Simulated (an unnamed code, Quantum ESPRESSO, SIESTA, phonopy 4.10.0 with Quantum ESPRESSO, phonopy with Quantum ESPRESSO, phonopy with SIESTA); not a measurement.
**MgInI3 (Pm-3m): frozen phonons in the unit cell**

Is this structure of MgInI3 (Pm-3m) stable at the zone centre, and do the programs agree?

Method: DFT LDA, scalar-relativistic, plane waves, PseudoDojo norm-conserving pseudopotentials (first level), in Quantum ESPRESSO 7.5.

The structure was built from a prototype and need not be the compound's stable phase.

### Step 1. The starting structure

The structure is cubic, space group Pm-3m (No. 221). Conventional cell: a = 5.723 Å, b = 5.723 Å, c = 5.723 Å, α = 90.00°, β = 90.00°, γ = 90.00°. In has 12 I at 4.05 Å nearest. Nearest to Mg lie 6 I at 2.86 Å. I has 2 Mg at 2.86 Å nearest. Farther neighbours and most contacts between anions are not listed.

Structure file:

```cif
data_structure
_symmetry_space_group_name_H-M 'P 1'
_symmetry_Int_Tables_number 1
_cell_length_a 5.7232
_cell_length_b 5.7232
_cell_length_c 5.7232
_cell_angle_alpha 90.000
_cell_angle_beta 90.000
_cell_angle_gamma 90.000
_cell_volume 187.46
loop_
_atom_site_label
_atom_site_type_symbol
_atom_site_fract_x
_atom_site_fract_y
_atom_site_fract_z
_atom_site_occupancy
In1 In 0.00000 0.00000 0.00000 1
Mg2 Mg 0.50000 0.50000 0.50000 1
I3 I 0.50000 0.50000 0.00000 1
I4 I 0.50000 0.00000 0.50000 1
I5 I 0.00000 0.50000 0.50000 1
```

### Step 2. A probe with smearing

A cheap run with smearing and empty bands tells whether the crystal has a gap, which sets the smearing width and the k meshes later on.

This step: DFT LDA, scalar-relativistic, plane waves, PAW; PAW set soft_1 (unnamed code).

Contents of input.yaml:

```yaml
crystal:
  lattice:
    - [5.7232, 0.0, 0.0]
    - [0.0, 5.7232, 0.0]
    - [0.0, 0.0, 5.7232]
  atoms:
    - { symbol: In, position: [0.0, 0.0, 0.0] }
    - { symbol: Mg, position: [0.5, 0.5, 0.5] }
    - { symbol: I, position: [0.5, 0.5, 0.0] }
    - { symbol: I, position: [0.5, 0.0, 0.5] }
    - { symbol: I, position: [0.0, 0.5, 0.5] }
kpoints:
  mp_grid: { grid: [4, 4, 4] }
hamiltonian:
  xc: lda
  pseudopotentials: { kind: paw, paw: { folder: soft_1 }, xc_functional: pbe }
scf:
  occupations: { method: gaussian, width: 0.1 }
output:
  forces: true
  stress: true
  eigenvalues: true
```

Run with:

```
$ dft run input.yaml --threads 4 --pin off --max-ram 9216MiB --backend cpu --events-out ev --progress --plain --runs-dir out
```

Numbers of over 12 decimals in the logs are rounded to 6 here.

The program printed:

```text
Engine: dft, aarch64-unknown-linux-gnu
Pseudopotentials: kind: paw
Pseudopotential: In, paw, valence charge 13, recommended cutoff 420 eV (normal), soft_1/In.paw
Pseudopotential: Mg, paw, valence charge 10, recommended cutoff 420 eV (normal), soft_1/Mg.paw
Pseudopotential: I, paw, valence charge 17, recommended cutoff 420 eV (normal), soft_1/I.paw
Functional definition: SPW92
  exchange = slater_x
  correlation = pw_c
Crystal: 5 atoms, lattice volume = 187.464 Å³
Basis set: ecut = 420 eV, 3743 PW (Γ)
Bands: 45, of which v1, the nominal top of the filled ones, is band 37 counted from 1 (36 counted from 0)
Symmetry: 48 space group operations
Space group: Pm-3m (ITA 221), of the structure as read, at distance tolerance 5.7e-5 Å
k-points: 10 of 64
Non-local potential: In, projectors of the file, l = 0: 2, l = 1: 2, l = 2: 2, l = 3: 1
Non-local potential: Mg, projectors of the file, l = 0: 3, l = 1: 2, l = 2: 1
[...]
--- Forces (eV/Å), atoms counted from 1 ---
  atom   1  In    -0.00000000    -0.00000000    -0.00000000
  atom   2  Mg     0.00000000    -0.00000000    -0.00000000
  atom   3  I      0.00000000    -0.00000000     0.00000000
  atom   4  I      0.00000000    -0.00000000     0.00000000
  atom   5  I      0.00000000    -0.00000000     0.00000000
  max |Σ_I F_I| component: 1.14e-28 eV/Å
--- Stress (GPa, compression-positive) ---
       -1.703417      -0.000000       0.000000
       -0.000000      -1.703417       0.000000
        0.000000       0.000000      -1.703417
  P = ⅓ Tr σ = -1.7034 GPa (-17.034 kbar)
--- Band table (eV; the first three rows and the last of 10) ---
  k-point 0: bands = [... 33 lower, 3.7798, 3.9955, 3.9955, 3.9955, 5.9212, 8.6303, 8.6303, 8.6303, ... 2 higher]
  k-point 1: bands = [... 33 lower, 3.6432, 3.6983, 3.9638, 3.9638, 6.9688, 7.5902, 8.2452, 8.2452, ... 2 higher]
  k-point 2: bands = [... 33 lower, 3.5183, 3.8514, 4.0079, 4.0079, 6.7274, 7.9637, 7.9637, 8.3412, ... 2 higher]
  k-point 9: bands = [... 33 lower, 3.6371, 4.7050, 4.7050, 4.7050, 8.6901, 8.6901, 8.6901, 9.0549, ... 2 higher]
[key lines of the parts left out:]
SCF converged after 8 iterations
Free energy (F): -29429.789229 eV
Fermi energy:    5.320578 eV
```

The job ended after 1.5 s (4 threads of Arm Neoverse V1, shared host; peak memory 0.49 GiB).

Worked out from the results:

- pressure: -1.703 GPa
- gap on the k-mesh: 1.216 eV
- volume per atom: 37.49 Å³

A gap of 1.2 eV opens on this mesh, so the crystal is taken as an insulator; the start stands at -1.7 GPa.

### Step 3. The level's own cell, Quantum ESPRESSO LDA

A level has its own equilibrium cell, which is sought here; levels that aren't relaxed below take the first one's cell. Plane waves with PseudoDojo NC potentials: the basis doesn't move with the atoms and converges with the cutoff.

This step: DFT LDA, scalar-relativistic, plane waves, PseudoDojo norm-conserving pseudopotentials (Quantum ESPRESSO 7.5).

Contents of relax.py:

```python
import os
import numpy as np
from ase.io import read, write
from ase.calculators.espresso import Espresso, EspressoProfile
from ase.constraints import FixSymmetry
from ase.optimize import BFGS
from ase.filters import FrechetCellFilter

def calculator(label):
    return Espresso(profile=EspressoProfile(command='mpirun -n 4 pw.x -nk 4', pseudo_dir=os.path.abspath('pseudo')), directory=label,
                    pseudopotentials={'In': 'In.upf', 'Mg': 'Mg.upf', 'I': 'I.upf'}, kpts=(4, 4, 4),
                    input_data=dict(ecutwfc=88.0, ecutrho=352.0, occupations='smearing', smearing='gaussian', degauss=0.002, conv_thr=1e-10,
                                    mixing_beta=0.7, electron_maxstep=200, tprnfor=True, tstress=True, disk_io='none'))

atoms = read('POSCAR')
atoms.set_constraint(FixSymmetry(atoms, symprec=1e-3))
atoms.calc = calculator('relax')
opt = BFGS(FrechetCellFilter(atoms), trajectory='relax.traj')
if not opt.run(fmax=0.002, steps=80):
    raise RuntimeError('relaxation not converged')
print('cell', atoms.cell.cellpar().round(4), 'volume per atom', round(atoms.get_volume() / len(atoms), 4))
```

Contents of POSCAR:

```
In Mg I 
 1.0000000000000000
     5.7232000000000003    0.0000000000000000    0.0000000000000000
     0.0000000000000000    5.7232000000000003    0.0000000000000000
     0.0000000000000000    0.0000000000000000    5.7232000000000003
 In  Mg  I  
   1   1   3
Direct
  0.0000000000000000  0.0000000000000000  0.0000000000000000
  0.4999999999999999  0.4999999999999999  0.4999999999999999
  0.4999999999999999  0.4999999999999999  0.0000000000000000
  0.4999999999999999  0.0000000000000000  0.4999999999999999
  0.0000000000000000  0.4999999999999999  0.4999999999999999
```

Run with:

```
$ python relax.py
```

The program printed:

```text
[clock times left out]
Step          Energy          fmax
BFGS:    0    -4481.410135        0.389923
BFGS:    1    -4481.416492        0.373766
BFGS:    2    -4481.482551        0.043792
BFGS:    3    -4481.483407        0.004098
BFGS:    4    -4481.483405        0.000032
cell [ 5.5852  5.5852  5.5852 90.     90.     90.    ] volume per atom 34.8448
```

Step by step:

```
step  energy less that of the first step (eV)  volume (Å³)
   1                                   0.0000       187.46
   2                                  -0.0064       186.84
   3                                  -0.0724       172.94
   4                                  -0.0733       174.34
   5                                  -0.0733       174.22
```

```
conventional cell, symmetrised  before  after  change
                         a (Å)   5.723  5.585  -2.4 %
                         b (Å)   5.723  5.585  -2.4 %
                         c (Å)   5.723  5.585  -2.4 %
              volume (Å³/atom)   37.49  34.84  -7.1 %
```

Final coordinates:

```xyz
5
Lattice="5.5852 0.0000 0.0000 0.0000 5.5852 0.0000 0.0000 0.0000 5.5852" Properties=species:S:1:pos:R:3 pbc="T T T"
In    0.0000    0.0000    0.0000
Mg    2.7926    2.7926    2.7926
I     2.7926    2.7926    0.0000
I     2.7926    0.0000    2.7926
I     0.0000    2.7926    2.7926
```

Worked out from the results:

* volume per atom: 34.84 Å³

The cutoff is raised for this step, since the stress converges more slowly than the forces and a low one would shrink the cell.

### Step 4. Displaced cells, Quantum ESPRESSO LDA (own cell)

At the zone centre all cells move alike, so single atoms of the unit cell are moved, by 0.02 Å along the few directions that symmetry leaves unlike.

Contents of forces.py:

```python
import os
import numpy as np
from ase.io import read, write
from ase.calculators.espresso import Espresso, EspressoProfile
from glob import glob

def calculator(label):
    return Espresso(profile=EspressoProfile(command='mpirun -n 4 pw.x -nk 4', pseudo_dir=os.path.abspath('pseudo')), directory=label,
                    pseudopotentials={'In': 'In.upf', 'Mg': 'Mg.upf', 'I': 'I.upf'}, kpts=(4, 4, 4),
                    input_data=dict(ecutwfc=76.0, ecutrho=304.0, occupations='smearing', smearing='gaussian', degauss=0.002, conv_thr=1e-10,
                                    mixing_beta=0.7, electron_maxstep=200, tprnfor=True, tstress=False, disk_io='none'))

forces = []
for name in sorted(glob('POSCAR-*')):
    atoms = read(name, format='vasp')
    atoms.calc = calculator(name.replace('POSCAR', 'disp'))
    forces.append(atoms.get_forces())
    print(name, 'energy', round(atoms.get_potential_energy(), 6), 'eV  largest force', round(float(abs(forces[-1]).max()), 5), 'eV/A', flush=True)
np.save('forces.npy', np.array(forces))
```

Contents of POSCAR:

```
In Mg I 
 1.0000000000000000
     5.5851623000000030    0.0000000000000000    0.0000000000000000
     0.0000000000000000    5.5851623000000030    0.0000000000000000
     0.0000000000000000    0.0000000000000000    5.5851623000000030
 In  Mg  I  
   1   1   3
Direct
  0.0000000000000000  0.0000000000000000  0.0000000000000000
  0.5000000000000000  0.5000000000000000  0.5000000000000000
  0.5000000000000000  0.5000000000000000  0.0000000000000000
  0.5000000000000000  0.0000000000000000  0.5000000000000000
  0.0000000000000000  0.5000000000000000  0.5000000000000000
```

Contents of displace.py:

```python
import phonopy
from phonopy.interface.calculator import read_crystal_structure, write_supercells_with_displacements

cell, info = read_crystal_structure('POSCAR', interface_mode='vasp')
ph = phonopy.Phonopy(cell, supercell_matrix=[1, 1, 1], primitive_matrix='P')
ph.generate_displacements(distance=0.02)
write_supercells_with_displacements('vasp', ph.supercell, ph.supercells_with_displacements)
ph.save('phonopy_disp.yaml')
print(len(ph.supercells_with_displacements), 'displaced supercells of', len(ph.supercell), 'atoms')
```

Run with:

```
$ python displace.py
$ python forces.py
```

The program printed:

```text
POSCAR-001 energy -4481.476313 eV  largest force 0.01444 eV/A
POSCAR-002 energy -4481.475534 eV  largest force 0.08154 eV/A
POSCAR-003 energy -4481.475506 eV  largest force 0.09094 eV/A
```

The largest force components lie between 0.014 and 0.091 eV/Å.

### Step 5. From forces to phonons, Quantum ESPRESSO LDA (own cell)

Forces over shifts give the constants, symmetry fills in the rest, and the drift of the forces is removed so that the acoustic modes vanish at Γ.

Contents of phonons.py:

```python
import numpy as np
import phonopy

ph = phonopy.load('phonopy_disp.yaml', produce_fc=False, is_nac=False)
f = np.load('forces.npy')
ph.forces = f - f.mean(axis=1, keepdims=True)
ph.produce_force_constants()
ph.symmetrize_force_constants()
ph.run_qpoints([[0, 0, 0]])
print('THz', np.round(ph.qpoints.frequencies[0], 3))
ph.set_irreps([0, 0, 0], degeneracy_tolerance=0.05)
ph.show_irreps()
```

Run with:

```
$ python phonons.py
```

The program printed:

```text
THz [-1.481 -1.481 -1.481 -0.     0.     0.     0.534  0.534  0.534  1.555
  1.555  1.555  6.543  6.543  6.543]

-------------------------------
  Irreducible representations
-------------------------------
q-point: [0. 0. 0.]
Point group: m-3m
Point group at q-point: m-3m

Original rotation matrices:

     1         2         3         4         5         6
 --------  --------  --------  --------  --------  --------
  1  0  0  -1  0  0   0 -1  0   0  1  0  -1  0  0   1  0  0
  0  1  0   0 -1  0   1  0  0  -1  0  0   0 -1  0   0  1  0
  0  0  1   0  0 -1   0  0  1   0  0 -1   0  0  1   0  0 -1

     7         8         9        10        11        12
 --------  --------  --------  --------  --------  --------
  0  1  0   0 -1  0   1  0  0  -1  0  0   0 -1  0   0  1  0
 -1  0  0   1  0  0   0 -1  0   0  1  0  -1  0  0   1  0  0
  0  0  1   0  0 -1   0  0 -1   0  0  1   0  0 -1   0  0  1

    13        14        15        16        17        18
 --------  --------  --------  --------  --------  --------
 -1  0  0   1  0  0   0  1  0   0 -1  0   0  0  1   0  0 -1
  0  1  0   0 -1  0   1  0  0  -1  0  0   1  0  0  -1  0  0
  0  0 -1   0  0  1   0  0 -1   0  0  1   0  1  0   0 -1  0

    19        20        21        22        23        24
 --------  --------  --------  --------  --------  --------
  0  0  1   0  0 -1   0  0  1   0  0 -1   0  0  1   0  0 -1
  0 -1  0   0  1  0  -1  0  0   1  0  0   0  1  0   0 -1  0
  1  0  0  -1  0  0   0 -1  0   0  1  0  -1  0  0   1  0  0

    25        26        27        28        29        30
 --------  --------  --------  --------  --------  --------
  0  0 -1   0  0  1   0  0 -1   0  0  1   0  0 -1   0  0  1
  1  0  0  -1  0  0   0 -1  0   0  1  0  -1  0  0   1  0  0
  0 -1  0   0  1  0  -1  0  0   1  0  0   0  1  0   0 -1  0

    31        32        33        34        35        36
 --------  --------  --------  --------  --------  --------
  0  0 -1   0  0  1   0  1  0   0 -1  0   1  0  0  -1  0  0
[...]
37        38        39        40        41        42
 --------  --------  --------  --------  --------  --------
[...]
43        44        45        46        47        48
 --------  --------  --------  --------  --------  --------
[...]
Transformation matrix:

 1.000  0.000  0.000
 0.000  1.000  0.000
 0.000  0.000  1.000

Rotation matrices after transformation matrix:

     E         i        C4        S4       C4^2       sgh
 --------  --------  --------  --------  --------  --------
[...]
C4        S4       C4^2       sgh       C2        sgd
 --------  --------  --------  --------  --------  --------
[...]
C4^2       sgh       C2        sgd       C3        S6
 --------  --------  --------  --------  --------  --------
[...]
C2        sgd       C3        S6        C4        S4
 --------  --------  --------  --------  --------  --------
[...]
C3        S6        C2        sgd       C3        S6
 --------  --------  --------  --------  --------  --------
[...]
C4        S4        C3        S6        C4        S4
 --------  --------  --------  --------  --------  --------
[...]
0  1  0   0 -1  0   0  0  1   0  0 -1   0  0  1   0  0 -1
  1  0  0  -1  0  0   1  0  0  -1  0  0   0 -1  0   0  1  0

    C3        S6        C2        sgd       C3        S6
 --------  --------  --------  --------  --------  --------
  0 -1  0   0  1  0  -1  0  0   1  0  0   0 -1  0   0  1  0
  0  0  1   0  0 -1   0  0  1   0  0 -1   0  0 -1   0  0  1
 -1  0  0   1  0  0   0  1  0   0 -1  0   1  0  0  -1  0  0

    C2        sgd       C3        S6        C4        S4
 --------  --------  --------  --------  --------  --------
 -1  0  0   1  0  0   0  1  0   0 -1  0   1  0  0  -1  0  0
  0  0 -1   0  0  1   0  0 -1   0  0  1   0  0 -1   0  0  1
  0 -1  0   0  1  0  -1  0  0   1  0  0   0  1  0   0 -1  0

Character table:

  1 (  -1.481): T1u
    ( 3,   0.0) ( 3, 180.0) ( 1,   0.0) ( 1, 180.0) ( 1, 180.0) ( 1,   0.0)
    ( 1,   0.0) ( 1, 180.0) ( 1, 180.0) ( 1,   0.0) ( 1, 180.0) ( 1,   0.0)
    ( 1, 180.0) ( 1,   0.0) ( 1, 180.0) ( 1,   0.0) ( 0,   0.0) ( 0,   0.0)
    ( 1, 180.0) ( 1,   0.0) ( 0,   0.0) ( 0,   0.0) ( 1,   0.0) ( 1, 180.0)
    ( 0,   0.0) ( 0,   0.0) ( 1, 180.0) ( 1,   0.0) ( 0,   0.0) ( 0,   0.0)
    ( 1,   0.0) ( 1, 180.0) ( 0,   0.0) ( 0,   0.0) ( 1,   0.0) ( 1, 180.0)
    ( 0,   0.0) ( 0,   0.0) ( 1, 180.0) ( 1,   0.0) ( 0,   0.0) ( 0,   0.0)
    ( 1, 180.0) ( 1,   0.0) ( 0,   0.0) ( 0,   0.0) ( 1,   0.0) ( 1, 180.0)

  4 (  -0.000): T1u
    ( 3,   0.0) ( 3, 180.0) ( 1,   0.0) ( 1, 180.0) ( 1, 180.0) ( 1,   0.0)
    ( 1,   0.0) ( 1, 180.0) ( 1, 180.0) ( 1,   0.0) ( 1, 180.0) ( 1,   0.0)
    ( 1, 180.0) ( 1,   0.0) ( 1, 180.0) ( 1,   0.0) ( 0,   0.0) ( 0,   0.0)
    ( 1, 180.0) ( 1,   0.0) ( 0,   0.0) ( 0,   0.0) ( 1,   0.0) ( 1, 180.0)
    ( 0,   0.0) ( 0,   0.0) ( 1, 180.0) ( 1,   0.0) ( 0,   0.0) ( 0,   0.0)
    ( 1,   0.0) ( 1, 180.0) ( 0,   0.0) ( 0,   0.0) ( 1,   0.0) ( 1, 180.0)
    ( 0,   0.0) ( 0,   0.0) ( 1, 180.0) ( 1,   0.0) ( 0,   0.0) ( 0,   0.0)
    ( 1, 180.0) ( 1,   0.0) ( 0,   0.0) ( 0,   0.0) ( 1,   0.0) ( 1, 180.0)

  7 (   0.534): T2u
[...]
10 (   1.555): T1u
[...]
13 (   6.543): T1u
    ( 3,   0.0) ( 3, 180.0) ( 1,   0.0) ( 1, 180.0) ( 1, 180.0) ( 1,   0.0)
    ( 1,   0.0) ( 1, 180.0) ( 1, 180.0) ( 1,   0.0) ( 1, 180.0) ( 1,   0.0)
    ( 1, 180.0) ( 1,   0.0) ( 1, 180.0) ( 1,   0.0) ( 0,   0.0) ( 0,   0.0)
    ( 1, 180.0) ( 1,   0.0) ( 0,   0.0) ( 0,   0.0) ( 1,   0.0) ( 1, 180.0)
    ( 0,   0.0) ( 0,   0.0) ( 1, 180.0) ( 1,   0.0) ( 0,   0.0) ( 0,   0.0)
    ( 1,   0.0) ( 1, 180.0) ( 0,   0.0) ( 0,   0.0) ( 1,   0.0) ( 1, 180.0)
    ( 0,   0.0) ( 0,   0.0) ( 1, 180.0) ( 1,   0.0) ( 0,   0.0) ( 0,   0.0)
    ( 1, 180.0) ( 1,   0.0) ( 0,   0.0) ( 0,   0.0) ( 1,   0.0) ( 1, 180.0)
```

Numbers from this step:

| Quantity | Value |
| --- | --- |
| highest optical zone-centre mode (no LO-TO term) | 218.2 cm⁻¹ |
| lowest optical zone-centre mode | -49.41 cm⁻¹ |

No LO-TO term; unit eigenvectors of the mass-weighted matrix. Modes at Γ, with each element's share of the kinetic energy (negative means imaginary):

```
mode  frequency (cm⁻¹)  symmetry  In %  Mg %  I %
   1             -49.4       T1u    74     0   26
   2             -49.4       T1u    74     0   26
   3             -49.4       T1u    74     0   26
   4               0.0       T1u    22     5   73
   5               0.0       T1u    22     5   73
   6               0.0       T1u    22     5   73
   7              17.8       T2u     0     0  100
   8              17.8       T2u     0     0  100
   9              17.8       T2u     0     0  100
  10              51.9       T1u     4    23   74
  11              51.9       T1u     4    23   74
  12              51.9       T1u     4    23   74
  13             218.2       T1u     0    73   27
  14             218.2       T1u     0    73   27
  15             218.2       T1u     0    73   27
```

Displacements in mode 2 (-49.4 cm⁻¹), the largest set to 1:
```
In1  1.00 -0.02 -0.08
Mg2 -0.02  0.00  0.00
I3  -0.39  0.01  0.01
I4  -0.39  0.00  0.03
I5  -0.13  0.01  0.03
```

Displacements in mode 14 (218.2 cm⁻¹), the largest set to 1:
```
In1  0.00  0.00  0.00
Mg2  0.00 -0.35  1.00
I3   0.00 -0.01 -0.26
I4   0.00  0.09  0.04
I5   0.00 -0.01  0.04
```

The lowest optical mode at Γ is imaginary, 49i cm⁻¹.

(Part 1 of 2 ends here.)

[Host names and launcher messages were left out of these logs when they were recorded.]

[Logs are printed without paths, hosts, clocks, repeated set-up lines and the standing remarks that a program may print on its own settings, such as how far it seeks lower states.]

[Hosts, paths, dates, database ids (printed as entryN), source tags and the programs' standing remarks are cut or masked in the printed files.]
